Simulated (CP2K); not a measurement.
Two runs for the C K edge of tert-butanol. Run A: CP2K XAS_TDP, all-electron GAPW, PBEh(45%), aug-cc-pVDZ, TDA, no relativity. Run B differs in one setting.

First lines with a strength over 0.0015. A:

```tsv
atom	energy (eV)	states	strength, one atom
C1 (bonded to C and 3 H), 2 alike	283.44	1	0.0075
	284.20	1	0.0190
	284.42	1	0.0171
	284.74	1	0.0023
	285.05	1	0.0024
C2 (bonded to 3 C and O)	285.62	1	0.0141
	286.17	1	0.0296
	286.71	1	0.0035
	286.79	1	0.0032
	287.13	1	0.0076
```

B:

```tsv
atom	energy (eV)	states	strength, one atom
C1 (bonded to C and 3 H), 2 alike	283.74	1	0.0075
	284.49	1	0.0189
	284.71	1	0.0171
	285.03	1	0.0023
	285.33	1	0.0024
C2 (bonded to 3 C and O)	285.93	1	0.0139
	286.47	1	0.0297
	287.00	1	0.0035
	287.08	1	0.0031
	287.43	1	0.0075
```

Which was it: the functional, the basis, GW2X switched on, scalar relativity switched on?

Scalar relativity switched on. Relativity shifts all lines of an element by nearly the same amount and keeps their strengths. Against PBEh(45%) in aug-cc-pVDZ, the leading lines move by +0.30 eV (C1, to 283.74) and +0.31 eV (C2, to 285.93).

Run times and hardware (CP2K, core-level spectrum, PBEh(45%), all-electron, C4H10O, 15 atoms, basis aug-cc-pVDZ): 2 runs, 2.1 min each, on 2 threads of Intel Xeon Platinum 8375C at 2.90GHz (Ice Lake), shared host.

[Banner, clock and machine lines of the logs are left out without a mark of their own.]

[Logs are printed without paths, hosts, clocks, repeated set-up lines and the standing remarks that a program may print on its own settings, such as how far it seeks lower states.]

[Hosts, paths, dates, database ids (printed as entryN), source tags and the programs' standing remarks are cut or masked in the printed files.]
